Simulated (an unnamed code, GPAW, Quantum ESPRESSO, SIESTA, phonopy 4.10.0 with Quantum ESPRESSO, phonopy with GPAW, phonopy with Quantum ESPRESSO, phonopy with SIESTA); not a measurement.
# Cs3SeI (Pm-3m): zone-centre modes from displaced atoms

Is this structure of Cs3SeI (Pm-3m) stable at the zone centre, and do the programs agree?

Main program and level: Quantum ESPRESSO 7.5; DFT PBE, scalar-relativistic, plane waves, JTH PAW pseudopotentials (first level).

The structure was built from a prototype and need not be the compound's stable phase.

**1. Starting point**

Symmetry: Pm-3m, No. 221, cubic system. The conventional cell has a = 6.935 Å, b = 6.935 Å, c = 6.935 Å, α = 90.00°, β = 90.00°, γ = 90.00°. Nearest to Se lie 6 Cs at 3.47 Å. Cs has 2 Se at 3.47 Å nearest. Farther neighbours and most contacts between anions are not listed.

As a file:

```cif
data_structure
_symmetry_space_group_name_H-M 'P 1'
_symmetry_Int_Tables_number 1
_cell_length_a 6.9350
_cell_length_b 6.9350
_cell_length_c 6.9350
_cell_angle_alpha 90.000
_cell_angle_beta 90.000
_cell_angle_gamma 90.000
_cell_volume 333.53
loop_
_atom_site_label
_atom_site_type_symbol
_atom_site_fract_x
_atom_site_fract_y
_atom_site_fract_z
_atom_site_occupancy
I1 I 0.00000 0.00000 0.00000 1
Se2 Se 0.50000 0.50000 0.50000 1
Cs3 Cs 0.50000 0.50000 0.00000 1
Cs4 Cs 0.50000 0.00000 0.50000 1
Cs5 Cs 0.00000 0.50000 0.50000 1
```

**2. A first look**

A cheap run with smearing and empty bands tells whether the crystal has a gap, which sets the smearing width and the k meshes later on.

This step: DFT PBE, scalar-relativistic, plane waves, PAW; PAW set soft_1 (unnamed code).

input.yaml

```yaml
crystal:
  lattice:
    - [6.935, 0.0, 0.0]
    - [0.0, 6.935, 0.0]
    - [0.0, 0.0, 6.935]
  atoms:
    - { symbol: I, position: [0.0, 0.0, 0.0] }
    - { symbol: Se, position: [0.5, 0.5, 0.5] }
    - { symbol: Cs, position: [0.5, 0.5, 0.0] }
    - { symbol: Cs, position: [0.5, 0.0, 0.5] }
    - { symbol: Cs, position: [0.0, 0.5, 0.5] }
kpoints:
  mp_grid: { grid: [4, 4, 4] }
hamiltonian:
  xc: pbe
  pseudopotentials: { kind: paw, paw: { folder: soft_1 } }
scf:
  occupations: { method: gaussian, width: 0.1 }
output:
  forces: true
  stress: true
  eigenvalues: true
```

The run is started by

```console
$ dft run input.yaml --threads 2 --pin off --max-ram 5120MiB --backend cpu --events-out ev --progress --plain --runs-dir out
```

Numbers of over 12 decimals in the logs are rounded to 6 here.

What it wrote:

```text
Engine: dft, aarch64-unknown-linux-gnu
Pseudopotentials: kind: paw
Pseudopotential: I, paw, valence charge 17, recommended cutoff 420 eV (normal), soft_1/I.paw
Pseudopotential: Se, paw, valence charge 16, recommended cutoff 420 eV (normal), soft_1/Se.paw
Pseudopotential: Cs, paw, valence charge 9, recommended cutoff 420 eV (normal), soft_1/Cs.paw
Functional definition: PBE
  parameter kappa = 0.804
  parameter beta = 0.066725
  exchange = pbe_x(kappa = kappa, mu = beta*pi^2/3)
  correlation = pbe_c(beta = beta)
Crystal: 5 atoms, lattice volume = 333.533 Å³
Basis set: ecut = 420 eV, 6619 PW (Γ), exchange–correlation on 96×96×96 points (8 copies of the dense FFT grid, shifted against one another)
Bands: 36, of which v1, the nominal top of the filled ones, is band 30 counted from 1 (29 counted from 0)
Symmetry: 48 space group operations
Space group: Pm-3m (ITA 221), of the structure as read, at distance tolerance 6.9e-5 Å
[...]
--- Forces (eV/Å), atoms counted from 1 ---
  atom   1  I      0.00000000     0.00000000    -0.00000000
  atom   2  Se     0.00000000     0.00000000    -0.00000000
  atom   3  Cs     0.00000000     0.00000000    -0.00000000
  atom   4  Cs     0.00000000    -0.00000000     0.00000000
  atom   5  Cs     0.00000000    -0.00000000     0.00000000
  max |Σ_I F_I| component: 1.76e-29 eV/Å
--- Stress (GPa, compression-positive) ---
       -0.111436      -0.000000      -0.000000
       -0.000000      -0.111436       0.000000
        0.000000       0.000000      -0.111436
  P = ⅓ Tr σ = -0.1114 GPa (-1.114 kbar)
--- Band table (eV; the first three rows and the last of 10) ---
  k-point 0: bands = [... 26 lower, 0.8024, 2.7652, 2.7652, 2.7652, 3.8965, 5.2363, 5.2363, 5.7286, ... 1 higher]
  k-point 1: bands = [... 26 lower, 0.7904, 2.3031, 2.7194, 2.7194, 4.3135, 5.4087, 5.5190, 5.8508, ... 1 higher]
  k-point 2: bands = [... 26 lower, 0.7784, 1.9240, 2.6770, 2.6770, 5.0028, 5.2897, 5.9870, 6.0353, ... 1 higher]
  k-point 9: bands = [... 26 lower, 0.7575, 1.7631, 1.7631, 1.7631, 5.5858, 5.8601, 5.8601, 5.8601, ... 1 higher]
[key lines of the parts left out:]
SCF converged after 10 iterations
Free energy (F): -30000.627095 eV
Fermi energy:    3.335713 eV
```

Wall time 4.7 s (2 threads of Arm Neoverse V1, shared host); peak memory 0.59 GiB; 9.1 s of CPU time.

Numbers from this step:

```yaml
pressure: -0.1114 GPa
gap_on_the_k_mesh: 1.131 eV
volume_per_atom: 66.71 Å³
```

A gap of 1.1 eV opens on this mesh, so the crystal is taken as an insulator; the start stands at -0.11 GPa.

**3. Relaxing the cell, Quantum ESPRESSO PBE**

A level has its own equilibrium cell, which is sought here; levels that aren't relaxed below take the first one's cell. Plane waves with JTH PAW potentials: the basis doesn't move with the atoms and converges with the cutoff.

This step: DFT PBE, scalar-relativistic, plane waves, JTH PAW pseudopotentials (Quantum ESPRESSO 7.5).

relax.py

```python
import os
import numpy as np
from ase.io import read, write
from ase.calculators.espresso import Espresso, EspressoProfile
from ase.constraints import FixSymmetry
from ase.optimize import BFGS
from ase.filters import FrechetCellFilter

def calculator(label):
    return Espresso(profile=EspressoProfile(command='mpirun -n 2 pw.x -nk 2', pseudo_dir=os.path.abspath('pseudo')), directory=label,
                    pseudopotentials={'I': 'I.upf', 'Se': 'Se.upf', 'Cs': 'Cs.upf'}, kpts=(4, 4, 4),
                    input_data=dict(ecutwfc=54.0, ecutrho=270.0, occupations='smearing', smearing='gaussian', degauss=0.002, conv_thr=1e-10,
                                    mixing_beta=0.7, electron_maxstep=200, tprnfor=True, tstress=True))

atoms = read('POSCAR')
atoms.set_constraint(FixSymmetry(atoms, symprec=1e-3))
atoms.calc = calculator('relax')
opt = BFGS(FrechetCellFilter(atoms), trajectory='relax.traj')
if not opt.run(fmax=0.002, steps=80):
    raise RuntimeError('relaxation not converged')
print('cell', atoms.cell.cellpar().round(4), 'volume per atom', round(atoms.get_volume() / len(atoms), 4))
```

POSCAR

```
I  Se Cs
 1.0000000000000000
     6.9349999999999996    0.0000000000000000    0.0000000000000000
     0.0000000000000000    6.9349999999999996    0.0000000000000000
     0.0000000000000000    0.0000000000000000    6.9349999999999996
 I   Se  Cs 
   1   1   3
Direct
  0.0000000000000000  0.0000000000000000  0.0000000000000000
  0.5000000000000000  0.5000000000000000  0.5000000000000000
  0.5000000000000000  0.5000000000000000  0.0000000000000000
  0.5000000000000000  0.0000000000000000  0.5000000000000000
  0.0000000000000000  0.5000000000000000  0.5000000000000000
```

The run is started by

```console
$ python relax.py
```

What it wrote:

```text
[clock times left out]
Step          Energy          fmax
BFGS:    0   -24707.176753        0.028725
BFGS:    1   -24707.176788        0.028058
BFGS:    2   -24707.174819        0.006561
BFGS:    3   -24707.174570        0.000865
cell [ 6.955  6.955  6.955 90.    90.    90.   ] volume per atom 67.2857
```

Hardware: 2 MPI ranks.

Step by step:

| step | energy less that of the first step (eV) | volume (Å³) |
| --- | --- | --- |
| 1 | 0.0000 | 333.53 |
| 2 | 0.0000 | 333.62 |
| 3 | 0.0019 | 337.09 |
| 4 | 0.0022 | 336.43 |

| conventional cell, symmetrised | before | after | change |
| --- | --- | --- | --- |
| a (Å) | 6.935 | 6.955 | +0.3 % |
| b (Å) | 6.935 | 6.955 | +0.3 % |
| c (Å) | 6.935 | 6.955 | +0.3 % |
| volume (Å³/atom) | 66.71 | 67.29 | +0.9 % |

Final coordinates:

```cif
data_structure
_symmetry_space_group_name_H-M 'P 1'
_symmetry_Int_Tables_number 1
_cell_length_a 6.9550
_cell_length_b 6.9550
_cell_length_c 6.9550
_cell_angle_alpha 90.000
_cell_angle_beta 90.000
_cell_angle_gamma 90.000
_cell_volume 336.43
loop_
_atom_site_label
_atom_site_type_symbol
_atom_site_fract_x
_atom_site_fract_y
_atom_site_fract_z
_atom_site_occupancy
I1 I 0.00000 0.00000 0.00000 1
Se2 Se 0.50000 0.50000 0.50000 1
Cs3 Cs 0.50000 0.50000 0.00000 1
Cs4 Cs 0.50000 0.00000 0.50000 1
Cs5 Cs 0.00000 0.50000 0.50000 1
```

Worked out from the results:

- volume per atom: 67.29 Å³

The cutoff is raised for this step, since the stress converges more slowly than the forces and a low one would shrink the cell.

**4. Displaced cells, Quantum ESPRESSO PBE (own cell)**

At the zone centre all cells move alike, so single atoms of the unit cell are moved, by 0.01 Å along the few directions that symmetry leaves unlike.

forces.py

```python
import os
import numpy as np
from ase.io import read, write
from ase.calculators.espresso import Espresso, EspressoProfile
from glob import glob

def calculator(label):
    return Espresso(profile=EspressoProfile(command='mpirun -n 2 pw.x -nk 2', pseudo_dir=os.path.abspath('pseudo')), directory=label,
                    pseudopotentials={'I': 'I.upf', 'Se': 'Se.upf', 'Cs': 'Cs.upf'}, kpts=(4, 4, 4),
                    input_data=dict(ecutwfc=40.0, ecutrho=200.0, occupations='smearing', smearing='gaussian', degauss=0.002, conv_thr=1e-10,
                                    mixing_beta=0.7, electron_maxstep=200, tprnfor=True, tstress=False))

forces = []
for name in sorted(glob('POSCAR-*')):
    atoms = read(name, format='vasp')
    atoms.calc = calculator(name.replace('POSCAR', 'disp'))
    forces.append(atoms.get_forces())
    print(name, 'energy', round(atoms.get_potential_energy(), 6), 'eV  largest force', round(float(abs(forces[-1]).max()), 5), 'eV/A', flush=True)
np.save('forces.npy', np.array(forces))
```

POSCAR

```
I  Se Cs
 1.0000000000000000
     6.9550081999999973    0.0000000000000000    0.0000000000000000
     0.0000000000000000    6.9550081999999973    0.0000000000000000
     0.0000000000000000    0.0000000000000000    6.9550081999999973
 I   Se  Cs 
   1   1   3
Direct
  0.0000000000000000  0.0000000000000000  0.0000000000000000
  0.5000000000000000  0.5000000000000000  0.5000000000000000
  0.5000000000000000  0.5000000000000000  0.0000000000000000
  0.5000000000000000  0.0000000000000000  0.5000000000000000
  0.0000000000000000  0.5000000000000000  0.5000000000000000
```

displace.py

```python
import phonopy
from phonopy.interface.calculator import read_crystal_structure, write_supercells_with_displacements

cell, info = read_crystal_structure('POSCAR', interface_mode='vasp')
ph = phonopy.Phonopy(cell, supercell_matrix=[1, 1, 1], primitive_matrix='P')
ph.generate_displacements(distance=0.01)
write_supercells_with_displacements('vasp', ph.supercell, ph.supercells_with_displacements)
ph.save('phonopy_disp.yaml')
print(len(ph.supercells_with_displacements), 'displaced supercells of', len(ph.supercell), 'atoms')
```

The run is started by

```console
$ python displace.py
$ python forces.py
```

What it wrote:

```text
POSCAR-001 energy -24707.045607 eV  largest force 0.00209 eV/A
POSCAR-002 energy -24707.045517 eV  largest force 0.01815 eV/A
POSCAR-003 energy -24707.045563 eV  largest force 0.01541 eV/A
```

The largest force components lie between 0.0021 and 0.018 eV/Å; forces this small want a tight SCF. The forces are taken at 40 Ry, well under the cutoff of the relaxation, so they carry a larger basis error.

**5. Force constants by phonopy, Quantum ESPRESSO PBE (own cell)**

Forces over shifts give the constants, symmetry fills in the rest, and the drift of the forces is removed so that the acoustic modes vanish at Γ.

phonons.py

```python
import numpy as np
import phonopy

ph = phonopy.load('phonopy_disp.yaml', produce_fc=False, is_nac=False)
f = np.load('forces.npy')
ph.forces = f - f.mean(axis=1, keepdims=True)
ph.produce_force_constants()
ph.symmetrize_force_constants()
ph.run_qpoints([[0, 0, 0]])
print('THz', np.round(ph.qpoints.frequencies[0], 3))
ph.set_irreps([0, 0, 0], degeneracy_tolerance=0.05)
ph.show_irreps()
```

The run is started by

```console
$ python phonons.py
```

What it wrote:

```text
THz [-1.208 -1.208 -1.208 -0.985 -0.985 -0.985 -0.    -0.    -0.     0.92
  0.92   0.92   3.036  3.036  3.036]

-------------------------------
  Irreducible representations
-------------------------------
q-point: [0. 0. 0.]
Point group: m-3m
Point group at q-point: m-3m

Original rotation matrices:

     1         2         3         4         5         6
 --------  --------  --------  --------  --------  --------
  1  0  0  -1  0  0   0 -1  0   0  1  0  -1  0  0   1  0  0
  0  1  0   0 -1  0   1  0  0  -1  0  0   0 -1  0   0  1  0
  0  0  1   0  0 -1   0  0  1   0  0 -1   0  0  1   0  0 -1

     7         8         9        10        11        12
 --------  --------  --------  --------  --------  --------
  0  1  0   0 -1  0   1  0  0  -1  0  0   0 -1  0   0  1  0
 -1  0  0   1  0  0   0 -1  0   0  1  0  -1  0  0   1  0  0
  0  0  1   0  0 -1   0  0 -1   0  0  1   0  0 -1   0  0  1

    13        14        15        16        17        18
 --------  --------  --------  --------  --------  --------
 -1  0  0   1  0  0   0  1  0   0 -1  0   0  0  1   0  0 -1
  0  1  0   0 -1  0   1  0  0  -1  0  0   1  0  0  -1  0  0
  0  0 -1   0  0  1   0  0 -1   0  0  1   0  1  0   0 -1  0

    19        20        21        22        23        24
 --------  --------  --------  --------  --------  --------
  0  0  1   0  0 -1   0  0  1   0  0 -1   0  0  1   0  0 -1
  0 -1  0   0  1  0  -1  0  0   1  0  0   0  1  0   0 -1  0
  1  0  0  -1  0  0   0 -1  0   0  1  0  -1  0  0   1  0  0

    25        26        27        28        29        30
 --------  --------  --------  --------  --------  --------
  0  0 -1   0  0  1   0  0 -1   0  0  1   0  0 -1   0  0  1
  1  0  0  -1  0  0   0 -1  0   0  1  0  -1  0  0   1  0  0
  0 -1  0   0  1  0  -1  0  0   1  0  0   0  1  0   0 -1  0

    31        32        33        34        35        36
 --------  --------  --------  --------  --------  --------
  0  0 -1   0  0  1   0  1  0   0 -1  0   1  0  0  -1  0  0
[...]
37        38        39        40        41        42
 --------  --------  --------  --------  --------  --------
[...]
43        44        45        46        47        48
 --------  --------  --------  --------  --------  --------
[...]
Transformation matrix:

 1.000  0.000  0.000
 0.000  1.000  0.000
 0.000  0.000  1.000

Rotation matrices after transformation matrix:

     E         i        C4        S4       C4^2       sgh
 --------  --------  --------  --------  --------  --------
[...]
C4        S4       C4^2       sgh       C2        sgd
 --------  --------  --------  --------  --------  --------
[...]
C4^2       sgh       C2        sgd       C3        S6
 --------  --------  --------  --------  --------  --------
[...]
C2        sgd       C3        S6        C4        S4
 --------  --------  --------  --------  --------  --------
[...]
C3        S6        C2        sgd       C3        S6
 --------  --------  --------  --------  --------  --------
[...]
C4        S4        C3        S6        C4        S4
 --------  --------  --------  --------  --------  --------
[...]
0  1  0   0 -1  0   0  0  1   0  0 -1   0  0  1   0  0 -1
  1  0  0  -1  0  0   1  0  0  -1  0  0   0 -1  0   0  1  0

    C3        S6        C2        sgd       C3        S6
 --------  --------  --------  --------  --------  --------
  0 -1  0   0  1  0  -1  0  0   1  0  0   0 -1  0   0  1  0
  0  0  1   0  0 -1   0  0  1   0  0 -1   0  0 -1   0  0  1
 -1  0  0   1  0  0   0  1  0   0 -1  0   1  0  0  -1  0  0

    C2        sgd       C3        S6        C4        S4
 --------  --------  --------  --------  --------  --------
 -1  0  0   1  0  0   0  1  0   0 -1  0   1  0  0  -1  0  0
  0  0 -1   0  0  1   0  0 -1   0  0  1   0  0 -1   0  0  1
  0 -1  0   0  1  0  -1  0  0   1  0  0   0  1  0   0 -1  0

Character table:

  1 (  -1.208): T2u
    ( 3,   0.0) ( 3, 180.0) ( 1, 180.0) ( 1,   0.0) ( 1, 180.0) ( 1,   0.0)
    ( 1, 180.0) ( 1,   0.0) ( 1, 180.0) ( 1,   0.0) ( 1,   0.0) ( 1, 180.0)
    ( 1, 180.0) ( 1,   0.0) ( 1,   0.0) ( 1, 180.0) ( 0,   0.0) ( 0,   0.0)
    ( 1,   0.0) ( 1, 180.0) ( 0,   0.0) ( 0,   0.0) ( 1, 180.0) ( 1,   0.0)
    ( 0,   0.0) ( 0,   0.0) ( 1,   0.0) ( 1, 180.0) ( 0,   0.0) ( 0,   0.0)
    ( 1, 180.0) ( 1,   0.0) ( 0,   0.0) ( 0,   0.0) ( 1, 180.0) ( 1,   0.0)
    ( 0,   0.0) ( 0,   0.0) ( 1,   0.0) ( 1, 180.0) ( 0,   0.0) ( 0,   0.0)
    ( 1,   0.0) ( 1, 180.0) ( 0,   0.0) ( 0,   0.0) ( 1, 180.0) ( 1,   0.0)

  4 (  -0.985): T1u
    ( 3,   0.0) ( 3, 180.0) ( 1,   0.0) ( 1, 180.0) ( 1, 180.0) ( 1,   0.0)
    ( 1,   0.0) ( 1, 180.0) ( 1, 180.0) ( 1,   0.0) ( 1, 180.0) ( 1,   0.0)
    ( 1, 180.0) ( 1,   0.0) ( 1, 180.0) ( 1,   0.0) ( 0,   0.0) ( 0,   0.0)
    ( 1, 180.0) ( 1,   0.0) ( 0,   0.0) ( 0,   0.0) ( 1,   0.0) ( 1, 180.0)
    ( 0,   0.0) ( 0,   0.0) ( 1, 180.0) ( 1,   0.0) ( 0,   0.0) ( 0,   0.0)
    ( 1,   0.0) ( 1, 180.0) ( 0,   0.0) ( 0,   0.0) ( 1,   0.0) ( 1, 180.0)
    ( 0,   0.0) ( 0,   0.0) ( 1, 180.0) ( 1,   0.0) ( 0,   0.0) ( 0,   0.0)
    ( 1, 180.0) ( 1,   0.0) ( 0,   0.0) ( 0,   0.0) ( 1,   0.0) ( 1, 180.0)

  7 (  -0.000): T1u
[...]
10 (   0.920): T1u
[...]
13 (   3.036): T1u
    ( 3,   0.0) ( 3, 180.0) ( 1,   0.0) ( 1, 180.0) ( 1, 180.0) ( 1,   0.0)
    ( 1,   0.0) ( 1, 180.0) ( 1, 180.0) ( 1,   0.0) ( 1, 180.0) ( 1,   0.0)
    ( 1, 180.0) ( 1,   0.0) ( 1, 180.0) ( 1,   0.0) ( 0,   0.0) ( 0,   0.0)
    ( 1, 180.0) ( 1,   0.0) ( 0,   0.0) ( 0,   0.0) ( 1,   0.0) ( 1, 180.0)
    ( 0,   0.0) ( 0,   0.0) ( 1, 180.0) ( 1,   0.0) ( 0,   0.0) ( 0,   0.0)
    ( 1,   0.0) ( 1, 180.0) ( 0,   0.0) ( 0,   0.0) ( 1,   0.0) ( 1, 180.0)
    ( 0,   0.0) ( 0,   0.0) ( 1, 180.0) ( 1,   0.0) ( 0,   0.0) ( 0,   0.0)
    ( 1, 180.0) ( 1,   0.0) ( 0,   0.0) ( 0,   0.0) ( 1,   0.0) ( 1, 180.0)
```

Numbers from this step:

```yaml
highest_optical_zone_centre_mode_no_lo_to_term: 101.3 cm⁻¹
lowest_optical_zone_centre_mode: -40.29 cm⁻¹
```

No LO-TO term; unit eigenvectors of the mass-weighted matrix. The modes at Γ (shares of kinetic energy by element, %) (negative means imaginary):

| mode | frequency (cm⁻¹) | symmetry | I % | Se % | Cs % |
| --- | --- | --- | --- | --- | --- |
| 1 | -40.3 | T2u | 0 | 0 | 100 |
| 2 | -40.3 | T2u | 0 | 0 | 100 |
| 3 | -40.3 | T2u | 0 | 0 | 100 |
| 4 | -32.8 | T1u | 54 | 1 | 44 |
| 5 | -32.8 | T1u | 54 | 1 | 44 |
| 6 | -32.8 | T1u | 54 | 1 | 44 |
| 7 | 0.0 | T1u | 21 | 13 | 66 |
| 8 | 0.0 | T1u | 21 | 13 | 66 |
| 9 | 0.0 | T1u | 21 | 13 | 66 |
| 10 | 30.7 | T1u | 25 | 25 | 50 |
| 11 | 30.7 | T1u | 25 | 25 | 50 |
| 12 | 30.7 | T1u | 25 | 25 | 50 |
| 13 | 101.3 | T1u | 0 | 60 | 40 |
| 14 | 101.3 | T1u | 0 | 60 | 40 |
| 15 | 101.3 | T1u | 0 | 60 | 40 |

Displacements in mode 2 (-40.3 cm⁻¹), the largest set to 1:
```
I1   0.00  0.00  0.00
Se2  0.00  0.00  0.00
Cs3  0.00  0.10  0.00
Cs4  0.00  0.00  1.00
Cs5  0.00 -0.10 -1.00
```

Displacements in mode 15 (101.3 cm⁻¹), the largest set to 1:
```
I1   0.00  0.00  0.00
Se2  0.00 -0.16  1.00
Cs3  0.00  0.00 -0.63
Cs4  0.00  0.10  0.02
Cs5  0.00  0.00  0.02
```

The lowest optical mode at Γ is imaginary, 40i cm⁻¹.

**6. Relaxing the cell, GPAW PBE**

A level has its own equilibrium cell, which is sought here; levels that aren't relaxed below take the first one's cell. Plane waves don't move with the atoms and converge with the cutoff; the PAW setups add fixed atomic parts.

This step: DFT PBE, scalar-relativistic, plane waves, GPAW PAW setups (GPAW 26.7.0).

relax.py

```python
import os
import numpy as np
from ase.io import read, write
from gpaw import GPAW, PW, FermiDirac
from ase.constraints import FixSymmetry
from ase.optimize import BFGS
from ase.filters import FrechetCellFilter

def calculator(label):
    return GPAW(mode=PW(650), xc='PBE', kpts={'size': (4, 4, 4), 'gamma': True}, occupations=FermiDirac(0.01),
                convergence={'forces': 1e-4, 'density': 1e-7}, maxiter=200, txt=label + '.txt')

atoms = read('POSCAR')
atoms.set_constraint(FixSymmetry(atoms, symprec=1e-3))
atoms.calc = calculator('relax')
opt = BFGS(FrechetCellFilter(atoms), trajectory='relax.traj')
if not opt.run(fmax=0.002, steps=80):
    raise RuntimeError('relaxation not converged')
print('cell', atoms.cell.cellpar().round(4), 'volume per atom', round(atoms.get_volume() / len(atoms), 4))
```

POSCAR is that of step 4.

The run is started by

```console
$ mpirun -n 2 gpaw python relax.py
```

What it wrote:

```text
[clock times left out]
Step          Energy          fmax
BFGS:    0      -13.262182        0.061132
BFGS:    1      -13.262333        0.059512
BFGS:    2      -13.264878        0.001729
cell [ 6.9093  6.9093  6.9093 90.     90.     90.    ] volume per atom 65.968
cell [ 6.9093  6.9093  6.9093 90.     90.     90.    ] volume per atom 65.968
```

The steps of the relaxation:

| step | energy less that of the first step (eV) | volume (Å³) |
| --- | --- | --- |
| 1 | 0.0000 | 336.43 |
| 2 | -0.0002 | 336.25 |
| 3 | -0.0027 | 329.84 |

| conventional cell, symmetrised | before | after | change |
| --- | --- | --- | --- |
| a (Å) | 6.955 | 6.909 | -0.7 % |
| b (Å) | 6.955 | 6.909 | -0.7 % |
| c (Å) | 6.955 | 6.909 | -0.7 % |
| volume (Å³/atom) | 67.29 | 65.97 | -2.0 % |

Final coordinates:

```
I Se Cs
1.0
     6.90931    0.00000    0.00000
     0.00000    6.90931    0.00000
     0.00000    0.00000    6.90931
I Se Cs
1 1 3
Cartesian
  0.0000 0.0000 0.0000
  3.4547 3.4547 3.4547
  3.4547 3.4547 0.0000
  3.4547 0.0000 3.4547
  0.0000 3.4547 3.4547
```

Numbers from this step:

```
volume per atom : 65.97 Å³
```

Its volume is 2.0 % below that of the first level. The cutoff is raised for this step, since the stress converges more slowly than the forces and a low one would shrink the cell.

[end of part 1 of 2]

[Host names and launcher messages were left out of these logs when they were recorded.]

[Logs are printed without paths, hosts, clocks, repeated set-up lines and the standing remarks that a program may print on its own settings, such as how far it seeks lower states.]

[Hosts, paths, dates, database ids (printed as entryN), source tags and the programs' standing remarks are cut or masked in the printed files.]
